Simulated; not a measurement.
# Simulated STM of Rh(110)-(1x2)-Ge, hollow site, part 2 of 3

Wanted: filled- and empty-state images of Rh(110)-(1x2)-Ge, hollow site.

Plane-wave DFT, PBE, built-in PAW (the session's first sound run).

So far, work function, upper face (eV): step 2 (relaxing the slab) 4.65.

## Step 3: Band densities for the images

This step: plane-wave DFT, PBE, built-in PAW; Tersoff-Hamann images.

In the Tersoff-Hamann model the current follows the density of the states between the Fermi level and the bias, at the tip's place. That density is a faint tail, so the mesh is dense, empty bands are added and converged tightly, and narrow windows give the spectrum.

File input.yaml:

```yaml
crystal:
  lattice:
    - [7.6, 0.0, 0.0]
    - [0.0, 2.6870057685, 0.0]
    - [0.0, 0.0, 23.6870142027]
  atoms:
    - { symbol: Rh, position: [0.0, 0.0, 0.3588464096] }
    - { symbol: Rh, position: [0.5, 0.0, 0.3588464096] }
    - { symbol: Rh, position: [0.25, 0.5, 0.4155653727] }
    - { symbol: Rh, position: [0.75, 0.5, 0.4155653727] }
    - { symbol: Rh, position: [0.0004649018, 0.0, 0.4719131962] }
    - { symbol: Rh, position: [0.4995350982, 0.0, 0.4719131962] }
    - { symbol: Rh, position: [0.25, 0.5, 0.5300743763] }
    - { symbol: Rh, position: [0.75, 0.5, 0.5312951262] }
    - { symbol: Rh, position: [-0.0041641814, 0.0, 0.5860503963] }
    - { symbol: Rh, position: [0.5041641814, 0.0, 0.5860503963] }
    - { symbol: Ge, position: [0.25, 0.5, 0.6361783978] }
kpoints:
  mp_grid: { grid: [8, 22, 1] }
hamiltonian:
  xc: pbe
scf:
  occupations: { method: fermi_dirac, width: 0.05 }
  convergence: { dr2_threshold: 1.0e-09 }
  n_extra_bands: 23
efield:
  axis: 3
  dipole_correction: true
  ramp_position: 0.97
  ramp_width: 0.06
output:
  band_densities:
    - { e_range: [-0.1, 0] }
    - { e_range: [-0.5, 0] }
    - { e_range: [-1.0, 0] }
    - { e_range: [0, 0.1] }
    - { e_range: [0, 0.5] }
    - { e_range: [0, 1.0] }
    - { e_range: [-2.0, -1.8] }
    - { e_range: [-1.8, -1.6] }
    - { e_range: [-1.6, -1.4] }
    - { e_range: [-1.4, -1.2] }
    - { e_range: [-1.2, -1.0] }
    - { e_range: [-1.0, -0.8] }
    - { e_range: [-0.8, -0.6] }
    - { e_range: [-0.6, -0.4] }
    - { e_range: [-0.4, -0.2] }
    - { e_range: [-0.2, 0.0] }
    - { e_range: [0.0, 0.2] }
    - { e_range: [0.2, 0.4] }
    - { e_range: [0.4, 0.6] }
    - { e_range: [0.6, 0.8] }
    - { e_range: [0.8, 1.0] }
    - { e_range: [1.0, 1.2] }
    - { e_range: [1.2, 1.4] }
    - { e_range: [1.4, 1.6] }
    - { e_range: [1.6, 1.8] }
    - { e_range: [1.8, 2.0] }
  band_residual_tolerance: 0.0001
  dos: { projected: true, e_range: [-5, 4] }
  write_potential: true
  write_density: true
  volumetric_format: npy
```

Command:

```console
dft run input.yaml --threads 4 --pin off --max-ram 6144MiB --backend cpu --events-out ev --progress --plain --runs-dir out
```

Numbers of over 12 decimals in the logs are rounded to 6 here.

The program printed:

```text
[...]
Crystal: 11 atoms, lattice volume = 483.718 Å³
Basis set: ecut = 420 eV, 9495 PW (Γ)
Bands: 115, of which v1, the nominal top of the filled ones, is band 92 counted from 1 (91 counted from 0)
Symmetry: 4 space group operations
[...]
k-points: 60 of 176
[...]
SCF iter   1: F=—  HF=-68319.319342 eV  |F-HF|=—  |Δ(HF+E_count)|=         —  Δρ=7.31e-3  dr2=6.27e-1  ethr=1.77e-3  p=0.003 e·Å  D=9.45e-4 V/Å  ΔV_dip=-0.02 eV  dr2_dipole=4.24e-3  V_vac-E_F(+/−)=4.33/4.35 eV  ⟨swp⟩=8.4  Hψ=31658  notcnv=0  defer=336
[...]
SCF iter  12: F=-68319.292946 eV  HF=-68319.292946 eV  |F-HF|=2.47e-10  |Δ(HF+E_count)|=   1.53e-9  Δρ=1.69e-7  dr2=2.55e-10  ethr=1.00e-12  p=-0.009 e·Å  D=-3.48e-3 V/Å  ΔV_dip=0.08 eV  dr2_dipole=6.33e-12  V_vac-E_F(+/−)=4.66/4.58 eV  ⟨swp⟩=21.0  Hψ=28471  notcnv=0
SCF 1 converged in 12 iterations: F = -68319.292946 eV  dr2 = 2.55e-10
[...]
NSCF: frozen V_eff on 12 k-points
efield: sawtooth ramp at fractional position 0.9700 (kept from the solve that this one continues, or follows in the run), width 0.0600; the density the first Hamiltonian is built on has a dipole p = -0.009 e·Å; the dipole correction subtracts the counter field D = -3.48e-3 V/Å, which shifts the + side's vacuum level by +0.08 eV against the − side's; the planar-averaged density in the ramp window peaks in size at 4.3e-7 e/Å³
WARN: The output density's exchange-correlation potential varies sharply where the density is thin. Do not read a vacuum level from v_tot or v_xc, or from such a field of the output density. On a cell that repeats whose density bears no net charge and no dipole along the vacuum's axis use v_es (v_loc + v_h of the components); under efield.dipole_correction with no amplitude use v_es + v_field, which holds any externa [...]
SCF converged after 12 iterations
Free energy (F): -68319.292946 eV
[...]
Internal energy: -68319.129908 eV  (E = F + TS)
E sigma→0 (E₀):  -68319.211427 eV
Entropy (-TS):   -0.163038 eV (-14.822 meV/atom)
Fermi energy:    3.634119 eV
Dipole field:    D = -0.003482 V/Å  (p = -0.009308 e·Å, saw-weighted, corrected)
Work function:   Φ+ = 4.6606 eV   Φ− = 4.5781 eV
[...]
--- Band table (eV; the first three rows and the last of 60) ---
  k-point 0: bands = [... 88 lower, 3.0727, 3.1962, 3.4138, 3.4624, 3.6483, 3.8522, 3.9206, 3.9442, ... 19 higher]
  k-point 1: bands = [... 88 lower, 3.1304, 3.2005, 3.3613, 3.4757, 3.5806, 3.6515, 3.7343, 3.8056, ... 19 higher]
  k-point 2: bands = [... 88 lower, 3.1021, 3.1339, 3.1508, 3.2554, 3.4103, 3.6229, 3.6657, 3.7126, ... 19 higher]
  k-point 59: bands = [... 88 lower, 3.6226, 3.7670, 4.1008, 4.1410, 4.3198, 4.3308, 4.3312, 4.3340, ... 19 higher]
--- Band densities, each state counted as filled ---
  window                                       electrons  max residual (eV)  cut levels
  e_range: [-0.1, 0]                            1.818182             3.8e-6           0
  e_range: [-0.5, 0]                            8.511364             3.8e-6           0
  e_range: [-1, 0]                             16.738636             3.8e-6           0
  e_range: [0, 0.1]                             2.568182             1.8e-5           0
  e_range: [0, 0.5]                             9.556818             2.4e-5           0
  e_range: [0, 1]                              15.295455             4.9e-5           0
  e_range: [-2, -1.8]                           2.738636             2.7e-6           0
  e_range: [-1.8, -1.6]                         2.625000             2.4e-6           0
  e_range: [-1.6, -1.4]                         3.386364             2.6e-6           0
  e_range: [-1.4, -1.2]                         3.954545             2.7e-6           0
  e_range: [-1.2, -1]                           2.988636             2.7e-6           0
  e_range: [-1, -0.8]                           3.534091             2.7e-6           0
  e_range: [-0.8, -0.6]                         3.193182             2.7e-6           0
  e_range: [-0.6, -0.4]                         3.306818             2.7e-6           0
  e_range: [-0.4, -0.2]                         3.295455             2.7e-6           0
  e_range: [-0.2, 0]                            3.409091             3.8e-6           0
  e_range: [0, 0.2]                             4.409091             2.1e-5           0
  e_range: [0.2, 0.4]                           3.397727             2.4e-5           0
  e_range: [0.4, 0.6]                           3.488636             4.8e-5           0
  e_range: [0.6, 0.8]                           2.897727             4.9e-5           0
  e_range: [0.8, 1]                             1.102273             2.9e-5           0
  e_range: [1, 1.2]                             0.965909             3.9e-5           0
  e_range: [1.2, 1.4]                           0.909091             2.8e-5           0
  e_range: [1.4, 1.6]                           0.602273             3.1e-5           0
  e_range: [1.6, 1.8]                           0.681818             3.5e-5           0
  e_range: [1.8, 2]                             0.579545             2.9e-5           0
```

Run time: 1.8 min. Hardware: 4 threads of Intel Xeon Platinum 8488C (Sapphire Rapids), shared host; peak memory 3.7 GiB.

This step gave:

```
energy at zero smearing        : -68319.2114 eV
work function, upper face      : 4.661 eV
work function, lower face      : 4.578 eV
dipole along the normal        : -0.009308 e·Å
decay constant at -0.1 V       : 1.186 Å⁻¹
decay constant at -0.5 V       : 1.232 Å⁻¹
decay constant at -1 V         : 1.253 Å⁻¹
decay constant at +0.1 V       : 1.189 Å⁻¹
decay constant at +0.5 V       : 1.176 Å⁻¹
decay constant at +1 V         : 1.114 Å⁻¹
step between the vacuum levels : 0.08248 eV
```

Tip height over the top atom over a1 and a2. Constant current at the density 4.934e-07 e/Å^3, sample bias +0.1 V.

Ten even steps from '0' (4.04 Å) to '9' (4.75 Å):
```
567889999987765421100001234
567889999987765421100001234
567889999988765431100001234
567899999988765431100001234
567899999988765431100001234
567899999988765431100001234
567899999988765431100001234
577899999998765431100001234
577899999998765432100001234
577899999998765431100001234
567899999988765431100001234
567899999988765431100001234
567899999988765431100001234
567899999988765431100001234
567889999988765431100001234
567889999987765421100001234
567889999987765421100001234
567889999987765421100001234
```
Columns: a1 from 0 to 0.963; rows upwards: a2 from 0 to 0.944.

Tip height over the top atom over a1 and a2. Constant current at the density 3.210e-05 e/Å^3, sample bias -0.1 V.

Ten even steps from '0' (1.84 Å) to '9' (3.43 Å):
```
567889999988764321100001234
567899999988765321100001234
567899999988765321100001234
567899999988765321100001234
567899999988765321100001234
567899999998765321000001234
577899999998765321000001234
578899999998765321000001234
578899999998765321000001234
578899999998765321000001234
577899999998765321000001234
567899999998765321000001234
567899999988765321100001234
567899999988765321100001234
567899999988765321100001234
567899999988765321100001234
567889999988764321100001234
567889999988764321100001234
```
Columns: a1 from 0 to 0.963; rows upwards: a2 from 0 to 0.944.

Tip height over the top atom over a1 and a2. Constant current at the density 9.320e-07 e/Å^3, sample bias -0.1 V.

Values in Å, 12 rows by 16 columns, each cell a mean:
```
4.45 4.60 4.71 4.78 4.80 4.76 4.68 4.54 4.37 4.15 3.94 3.78 3.73 3.84 4.02 4.23
4.45 4.60 4.72 4.78 4.80 4.76 4.68 4.54 4.37 4.16 3.94 3.78 3.73 3.84 4.02 4.24
4.46 4.61 4.72 4.79 4.80 4.77 4.68 4.55 4.37 4.16 3.94 3.78 3.73 3.84 4.03 4.24
4.46 4.61 4.72 4.79 4.80 4.77 4.69 4.55 4.38 4.16 3.94 3.78 3.73 3.84 4.03 4.24
4.46 4.61 4.73 4.79 4.81 4.77 4.69 4.55 4.38 4.16 3.94 3.78 3.73 3.84 4.03 4.24
4.46 4.62 4.73 4.79 4.81 4.77 4.69 4.55 4.38 4.16 3.94 3.78 3.73 3.84 4.03 4.24
4.46 4.62 4.73 4.79 4.81 4.77 4.69 4.55 4.38 4.16 3.94 3.78 3.73 3.84 4.03 4.24
4.46 4.61 4.72 4.79 4.80 4.77 4.69 4.55 4.38 4.16 3.94 3.78 3.73 3.84 4.03 4.24
4.46 4.61 4.72 4.79 4.80 4.77 4.68 4.55 4.37 4.16 3.94 3.78 3.73 3.84 4.03 4.24
4.45 4.61 4.72 4.79 4.80 4.77 4.68 4.54 4.37 4.16 3.94 3.78 3.73 3.84 4.02 4.24
4.45 4.60 4.71 4.78 4.80 4.76 4.68 4.54 4.37 4.15 3.94 3.78 3.73 3.84 4.02 4.23
4.45 4.60 4.71 4.78 4.79 4.76 4.68 4.54 4.37 4.15 3.94 3.78 3.73 3.84 4.02 4.23
```
Columns: a1 from 0 to 0.963; rows upwards: a2 from 0 to 0.944.

Tip height over the top atom over a1 and a2. Constant current at the density 2.615e-06 e/Å^3, sample bias -1 V.

Ten even steps from '0' (3.86 Å) to '9' (4.80 Å):
```
567899999988765421000001234
567899999988765421000001234
567899999988765431000001234
567899999988765431000001234
577899999988765431100001234
677899999988765431100001234
677899999998765431100001234
678899999998765431100001234
678899999998765431100001234
678899999998765431100001234
677899999998765431100001234
677899999988765431100001234
577899999988765431100001234
567899999988765431000001234
567899999988765431000001234
567899999988765421000001234
567899999988765421000001234
567899999988765421000001234
```
Columns: a1 from 0 to 0.963; rows upwards: a2 from 0 to 0.944.

Density over a1 and a2. Constant height 4.5 Å over the top atom, sample bias -0.5 V.

Ten even steps from '0' (0.41 × 1e-6 e/Å³) to '9' (3.98 × 1e-6 e/Å³):
```
234678888765432100000000011
234678888765432100000000011
235678898765432110000000011
235678998875432110000000011
245678999875432110000000012
245678999876432110000000012
345689999876432110000000012
345689999876432110000000012
345689999876432110000000012
345689999876432110000000012
345689999876432110000000012
245678999876432110000000012
245678999875432110000000012
235678998875432110000000011
235678898765432110000000011
234678888765432100000000011
234678888765432100000000011
234678888765432100000000011
```
Columns: a1 from 0 to 0.963; rows upwards: a2 from 0 to 0.944.

The local density of states 4 A over the top atom by energy, zero at the Fermi level; values in e/(Å³ eV):

```
energy (eV)  mean over the cell  over Ge (atom 11)  over Rh (atom 9)
      -1.90              2.5e-6             5.7e-6            1.9e-6
      -1.70              2.5e-6             5.2e-6            2.1e-6
      -1.50              2.3e-6             4.7e-6            1.9e-6
      -1.30              3.0e-6             5.8e-6            2.8e-6
      -1.10              3.5e-6             6.3e-6            3.2e-6
      -0.90              7.1e-6             1.5e-5            5.9e-6
      -0.70              6.3e-6             1.6e-5            4.4e-6
      -0.50              5.1e-6             1.5e-5            3.0e-6
      -0.30              6.5e-6             1.7e-5            4.5e-6
      -0.10              2.1e-5             4.9e-5            1.6e-5
      -0.05              3.1e-5             7.4e-5            2.3e-5
       0.05              1.6e-5             3.5e-5            1.4e-5
       0.10              1.2e-5             2.7e-5            1.0e-5
       0.30              9.0e-6             1.5e-5            8.5e-6
       0.50              7.9e-6             1.8e-5            6.2e-6
       0.70              3.4e-5             8.8e-5            2.2e-5
       0.90              2.9e-5             7.2e-5            2.0e-5
       1.10              2.3e-5             5.5e-5            1.7e-5
       1.30              2.6e-5             5.7e-5            2.1e-5
       1.50              1.1e-5             2.5e-5            9.3e-6
       1.70              3.5e-5             6.9e-5            3.0e-5
       1.90              2.0e-5             3.7e-5            1.9e-5
```

States from -0.1 to 0 eV. The planar mean of the window's density by height over the top atom:

```csv
height over the top atom (Å),planar mean of the window's density (e/Å³)
1.50,8.1e-4
1.75,4.9e-4
2.00,2.9e-4
2.25,1.7e-4
2.50,9.9e-5
2.75,5.7e-5
3.00,3.2e-5
3.25,1.8e-5
3.50,1.0e-5
3.75,5.6e-6
4.00,3.1e-6
4.25,1.7e-6
4.50,9.3e-7
4.75,5.1e-7
5.00,2.8e-7
5.25,1.5e-7
5.50,8.5e-8
5.75,4.7e-8
6.00,2.6e-8
6.25,1.4e-8
6.50,7.9e-9
6.75,4.4e-9
7.00,2.5e-9
```

Projected DOS per atom over height of the atomic layer and energy from the Fermi level. Layers: Rh2 Rh2 Rh2 Rh2 Rh2 Ge from below.

Values in states/eV, 22 rows by 6 columns, each cell a mean:
```
0.18 0.18 0.16 0.16 0.19 0.47
0.22 0.24 0.20 0.19 0.21 0.41
0.29 0.28 0.21 0.25 0.23 0.69
0.25 0.27 0.19 0.24 0.20 0.61
0.24 0.21 0.20 0.21 0.21 0.50
0.28 0.22 0.22 0.24 0.24 0.54
0.32 0.27 0.30 0.30 0.40 0.76
0.58 0.59 0.66 0.51 0.61 0.58
1.77 1.87 1.95 1.53 1.18 0.39
2.45 1.82 1.58 1.85 1.92 0.51
2.18 1.69 0.99 1.57 1.72 0.44
2.01 1.55 1.35 1.39 1.74 0.40
2.25 1.25 1.56 1.22 1.71 0.39
2.51 0.95 1.23 1.14 1.86 0.44
1.84 1.33 1.08 1.35 1.70 0.40
2.36 1.76 1.92 1.71 2.22 0.48
1.77 1.69 1.94 1.80 1.99 0.75
1.55 1.68 1.44 1.60 1.77 0.63
1.78 2.17 1.19 1.83 1.59 0.47
0.77 1.25 0.90 1.08 1.11 0.48
0.87 1.70 1.51 1.61 1.07 0.38
0.53 1.43 1.95 1.55 0.95 0.36
```
Columns: height of the atomic layer (Å) from 8.5 to 15.1 (not evenly spaced); rows upwards: energy from the Fermi level (eV) from -4.97 to 3.92.

Band density in the ca plane at fractional y = 0.500, with atoms of Rh and Ge within 0.2 Å of it.

Ten steps, logarithmic in the rise over the least value, from '0' (0.00 Å⁻³) to '9' (0.13 Å⁻³), each cell a mean:
```
01122111100111100001111110000000000000000000
01111111122111113321111110000000000000000000
00111112455310136653211110000000000000000000
00111124677531368976311100000000000000000000
00011136899741479997411000000000000000000000
00011135788741378987411000000000000000000000
00111123566420257864211110000000000000000000
01111111244210124532111110000000000000000000
01122111111111111111111110000000000000000000
01122112100012100001211110000000000000000000
01122111111111111111111110100000000000000000
01122211233211123321111111211000000000000000
00111112476311235652111123332100000000000000
00011124698531257874211124442100000000000000
00000137999952368976321203543100000000000000
00000136899751267875221213543100000000000000
00111123587421246763111123432100000000000000
01122211355311134431111112221000000000000000
01122211122111112111111101110000000000000000
01122111100112110001211110000000000000000000
```
Columns run along c (16.0 Å, from fractional 0.27 to 0.95 of the cell), rows up along a (7.6 Å). Atoms in or near the plane, at fractional coordinates: Rh at (0.42, 0.25), Rh at (0.42, 0.75), Rh at (0.53, 0.25), Rh at (0.53, 0.75), Ge at (0.64, 0.25).

Band density in the ca plane at fractional y = 0.500, with atoms of Rh and Ge within 0.2 Å of it.

Values in Å⁻³, 11 rows by 16 columns, each cell a mean:
```
0.00 0.01 0.01 0.01 0.01 0.01 0.01 0.01 0.01 0.00 0.00 0.00 0.00 0.00 0.00 0.00
0.00 0.01 0.02 0.14 0.02 0.04 0.17 0.02 0.01 0.00 0.00 0.00 0.00 0.00 0.00 0.00
0.00 0.01 0.08 0.42 0.13 0.16 0.47 0.06 0.00 0.00 0.00 0.00 0.00 0.00 0.00 0.00
0.00 0.01 0.03 0.20 0.04 0.06 0.24 0.03 0.00 0.00 0.00 0.00 0.00 0.00 0.00 0.00
0.00 0.01 0.01 0.02 0.01 0.01 0.02 0.01 0.01 0.00 0.00 0.00 0.00 0.00 0.00 0.00
0.00 0.01 0.01 0.00 0.01 0.01 0.00 0.01 0.01 0.00 0.00 0.00 0.00 0.00 0.00 0.00
0.00 0.01 0.01 0.04 0.01 0.01 0.03 0.01 0.01 0.01 0.00 0.00 0.00 0.00 0.00 0.00
0.00 0.00 0.06 0.30 0.09 0.07 0.21 0.03 0.01 0.04 0.01 0.00 0.00 0.00 0.00 0.00
0.00 0.00 0.08 0.41 0.14 0.09 0.26 0.04 0.01 0.04 0.01 0.00 0.00 0.00 0.00 0.00
0.00 0.01 0.01 0.07 0.01 0.02 0.05 0.01 0.01 0.02 0.01 0.00 0.00 0.00 0.00 0.00
0.00 0.01 0.01 0.00 0.01 0.01 0.00 0.01 0.01 0.00 0.00 0.00 0.00 0.00 0.00 0.00
```
Columns run along c (16.0 Å, from fractional 0.27 to 0.95 of the cell), rows up along a (7.6 Å). Atoms in or near the plane, at fractional coordinates: Rh at (0.42, 0.25), Rh at (0.42, 0.75), Rh at (0.53, 0.25), Rh at (0.53, 0.75), Ge at (0.64, 0.25).

Band density in the ca plane at fractional y = 0.500, with atoms of Rh and Ge within 0.2 Å of it.

Ten steps, logarithmic in the rise over the least value, from '0' (0.0 Å⁻³) to '9' (1.0 Å⁻³), each cell a mean:
```
11233332211222222112222221111111111111111111
11223322233222223322222221111111111111111111
11122233566421236753222211111111111111111111
11122235788642357975432111111111111111111111
11112347899852479997532111111111111111111111
11112246899752478987432111111111111111111111
11122234677532247864322211111111111111111111
11222322344322234542222211111111111111111111
11233332222222222222222221111111111111111111
11233332211222221112222221111111111111111111
11233332211222221112222211111111111111111111
11223322333222223322222222221111111111111111
11122233576421236653222233322111111111111111
11112245798642357875332224432111111111111111
11112347999963478987532203442111111111111111
11112346899852368976432223442111111111111111
11122234688532247864322234432111111111111111
11222223355321234542222223221111111111111111
11223332222222222222222222111111111111111111
11233332211222221112222211111111111111111111
```
Columns run along c (16.0 Å, from fractional 0.27 to 0.95 of the cell), rows up along a (7.6 Å). Atoms in or near the plane, at fractional coordinates: Rh at (0.42, 0.25), Rh at (0.42, 0.75), Rh at (0.53, 0.25), Rh at (0.53, 0.75), Ge at (0.64, 0.25).

By hand: a state at energy E under a flat barrier decays with κ = 0.512 √(barrier in eV) Å⁻¹. For the window at +0.1 V the mean barrier is 4.66 − (+0.05) = 4.61 eV, so κ = 1.10 Å⁻¹ for states at the zone centre; the fit gives 1.19 Å⁻¹. It is larger, as for states with momentum along the surface, which decay faster.

Over the biases and setpoints the corrugation runs from 0.63 to 1.6 Å.

[end of part 2 of 3]

[Logs are printed without paths, hosts, clocks, repeated set-up lines and the standing remarks that a program may print on its own settings, such as how far it seeks lower states.]

[Hosts, paths, dates, database ids (printed as entryN), source tags and the programs' standing remarks are cut or masked in the printed files.]
